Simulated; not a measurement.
# Al(100) / 1 layer Au(100) / Al(100): conductance against the functional, part 2 of 2

Aim: how far does the functional move the conductance of Al(100) / 1 layer Au(100) / Al(100), and what does each rung cost?

unnamed code; plane-wave DFT, LDA, PAW files; ballistic transport by layer matching (Landauer), zero bias (the session's first sound run).

So far, junction conductance per cell (G₀): step 2 (rung 1, LDA) 0.798; step 3 (PBEsol) 0.773; step 4 (PBE) 0.769. Also lead conductance per cell (G₀): step 2 1.56; step 3 1.53; step 4 1.53.

## 5. Rung 4

This rung of a ladder sets the functional to rpbe, with a cutoff of 420 eV.

This step: plane-wave DFT, RPBE, PAW files; ballistic transport by layer matching (Landauer), zero bias.

The input, input.yaml:

```yaml
crystal:
  lattice:
    - [2.862347037, 0.0, 0.0]
    - [0.0, 2.862347037, 0.0]
    - [0.0, 0.0, 20.285610602]
  atoms:
    - { symbol: Al, position: [0.0, 0.0, 0.0498872092] }
    - { symbol: Al, position: [0.5, 0.5, 0.1496616276] }
    - { symbol: Al, position: [0.0, 0.0, 0.249436046] }
    - { symbol: Al, position: [0.5, 0.5, 0.3492104645] }
    - { symbol: Au, position: [0.0, 0.0, 0.4501127908] }
    - { symbol: Al, position: [0.5, 0.5, 0.5510151171] }
    - { symbol: Al, position: [0.0, 0.0, 0.6507895355] }
    - { symbol: Al, position: [0.5, 0.5, 0.750563954] }
    - { symbol: Al, position: [0.0, 0.0, 0.8503383724] }
    - { symbol: Al, position: [0.5, 0.5, 0.9501127908] }
kpoints:
  mp_grid: { grid: [11, 11, 2] }
hamiltonian:
  xc: rpbe
scf:
  occupations: { method: fermi_dirac, width: 0.1 }
output:
  transmission:
    leads: [[0, 1]]
    kmesh: [16, 16]
    e_range: [-0.27, 0.27]
    de: 0.036
```

The run is started by

```console
$ dft run input.yaml --threads 4 --pin off --max-ram 8192MiB --backend cpu --events-out ev --progress --plain --runs-dir out
```

Numbers of over 12 decimals in the logs are rounded to 6 here.

Output:

```text
[...]
Crystal: 10 atoms, lattice volume = 166.201 Å³
Basis set: ecut = 420 eV, 3263 PW (Γ)
Bands: 33, of which v1, the nominal top of the filled ones, is band 23 counted from 1 (22 counted from 0)
Symmetry: 16 space group operations
[...]
k-points: 42 of 242
[...]
--- Transmission ---
  basis      : 69 plane waves across, 27 finite elements along
  points     : 45, standing for a mesh of 16 x 16
[...]
filled         : 10.2 meV under the level at which it is neutral
    channels       : 1.472656e0 a spin
[...]
slowest decay  : 0.0347 /Å at (0.5000, 0.4375)
  junction   : crystal 0 to crystal 0, -0.70 to 17.56 Å
    transmission   : 7.685152e-1 a spin
[...]
resistance     : 6.9357e-4 Ω µm² beyond half of each lead's own
[key lines of the parts left out:]
SCF converged after 7 iterations
Free energy (F): -18027.958404 eV
Fermi energy:    9.436245 eV
```

The job ended after 16 s (4 threads of Arm Neoverse V2, shared host; peak memory 0.54 GiB).

This step gave:

| Property | Result |
| --- | --- |
| free energy | -18027.9584 eV |
| energy at zero smearing | -18027.8998 eV |
| Fermi energy | 9.436 eV |
| step of the lead's potential | 16.7 meV |
| ballistic conductance of the lead | 1.42e15 S/m² |
| estimated errors of the lead's conductance | 0, 13.3, 0.2 % (band edges, k-mesh, distance from neutral) |
| lead conductance per cell | 1.501 G₀ |
| conductance of the junction | 7.15e14 S/m² |
| junction conductance per cell | 0.7563 G₀ |
| estimated errors of the junction's conductance | 0, 0, 14.8, 3, 0.4 % (energy step, band edges, k-mesh, leads' steps, distance from neutral) |
| area resistance that the stack adds (contact term taken off, spin by spin) | 0.6936 fΩ m² |

The conductance of the junction is 7.2e14 S/m², 1.7 % under the 7.3e14 S/m² of the last finished run, within the error estimates, leads' steps apart, of 14 and 15 %.

## 6. Rung 5, cutoff 500 eV

This rung of a ladder sets the functional to r2scan, with a cutoff of 500 eV.

This step: plane-wave DFT, r2SCAN, PAW files; ballistic transport by layer matching (Landauer), zero bias.

input.yaml, as its differences from that of step 5:

```diff
@@ -19,3 +19,3 @@
 hamiltonian:
-  xc: rpbe
+  xc: r2scan
 scf:
```

Output:

```text
[...]
Crystal: 10 atoms, lattice volume = 166.201 Å³
Basis set: ecut = 500 eV, 4257 PW (Γ), exchange–correlation on 96×96×600 points (64 copies of the dense FFT grid, shifted against one another)
Bands: 33, of which v1, the nominal top of the filled ones, is band 23 counted from 1 (22 counted from 0)
Symmetry: 16 space group operations
[...]
k-points: 42 of 242
[...]
--- Transmission ---
  basis      : 89 plane waves across, 28 finite elements along
  points     : 45, standing for a mesh of 16 x 16
[...]
filled         : 7.3 meV under the level at which it is neutral
    channels       : 1.472656e0 a spin
[...]
slowest decay  : 0.0493 /Å at (0.5000, 0.4375)
  junction   : crystal 0 to crystal 0, -0.70 to 17.56 Å
    transmission   : 7.568585e-1 a spin
[...]
resistance     : 6.9558e-4 Ω µm² beyond half of each lead's own
[key lines of the parts left out:]
SCF converged after 7 iterations
Free energy (F): -18027.609769 eV
Fermi energy:    9.352982 eV
```

Elapsed: 26 s, on 4 threads; peak memory 0.91 GiB; 98 s of CPU time.

Numbers from this step:

| Property | Result |
| --- | --- |
| free energy | -18027.6098 eV |
| energy at zero smearing | -18027.5552 eV |
| Fermi energy | 9.353 eV |
| step of the lead's potential | 14.3 meV |
| ballistic conductance of the lead | 1.40e15 S/m² |
| estimated errors of the lead's conductance | 0, 14.5, 0.1 % (band edges, k-mesh, distance from neutral) |
| lead conductance per cell | 1.476 G₀ |
| conductance of the junction | 7.08e14 S/m² |
| junction conductance per cell | 0.7488 G₀ |
| estimated errors of the junction's conductance | 0.1, 0, 14.3, 2.5, 0.3 % (energy step, band edges, k-mesh, leads' steps, distance from neutral) |
| area resistance that the stack adds (contact term taken off, spin by spin) | 0.6956 fΩ m² |

The conductance of the junction is 7.1e14 S/m², 1.00 % under the 7.2e14 S/m² of the last finished run, within the error estimates, leads' steps apart, of 15 and 14 %.

## 7. The ladder

Times are for 4 threads of Arm Neoverse V2, shared host. The runs compared:

```tsv
no.	rung	conductance of the junction (S/m²)	area resistance that the stack adds (contact term taken off, spin by spin) (fΩ m²)	time	memory (GiB)
1	lda	7.55e14	0.6487	15 s	0.53
2	pbesol	7.31e14	0.6763	15 s	0.54
3	pbe	7.28e14	0.6816	15 s	0.54
4	rpbe	7.15e14	0.6936	16 s	0.54
5	r2scan	7.08e14	0.6956	26 s	0.91
```

The runs together. Table of transmission, zone mean by energy, zero at the Fermi level:

```tsv
energy (eV)	lda	pbesol	pbe	rpbe	r2scan
-0.270	0.748	0.736	0.734	0.712	0.706
-0.234	0.757	0.746	0.743	0.734	0.712
-0.198	0.767	0.754	0.751	0.744	0.714
-0.162	0.781	0.760	0.759	0.747	0.707
-0.126	0.774	0.770	0.773	0.751	0.717
-0.090	0.794	0.768	0.765	0.745	0.724
-0.054	0.781	0.765	0.760	0.747	0.730
-0.018	0.796	0.758	0.754	0.749	0.741
0.018	0.797	0.771	0.766	0.769	0.757
0.054	0.810	0.796	0.793	0.778	0.748
0.090	0.833	0.815	0.811	0.801	0.799
0.126	0.859	0.838	0.834	0.824	0.808
0.162	0.874	0.886	0.881	0.863	0.827
0.198	0.910	0.884	0.879	0.865	0.836
0.234	0.905	0.889	0.884	0.870	0.843
0.270	0.935	0.912	0.907	0.877	0.849
```

## 8. Summary of results

- conductance, functional lda: 0.755×10¹⁵ S/m²
- conductance, functional pbesol: 0.7307×10¹⁵ S/m²
- conductance, functional pbe: 0.7276×10¹⁵ S/m²
- conductance, functional rpbe: 0.7153×10¹⁵ S/m²
- conductance, functional r2scan: 0.7081×10¹⁵ S/m²

In words: Over the ladder the conductance spans 6.6 %. The choices span 6.6 % in the conductance and a factor of 1.7 in time; none of them is the reference. Spin-orbit coupling is left out, which matters for Au. The program's error estimate for the conductance, leads' steps apart, is near 15 %. Au(100) is compressed by 0.74 % in plane to fit Al(100).

[Logs are printed without paths, hosts, clocks, repeated set-up lines and the standing remarks that a program may print on its own settings, such as how far it seeks lower states.]

[Hosts, paths, dates, database ids (printed as entryN), source tags and the programs' standing remarks are cut or masked in the printed files.]
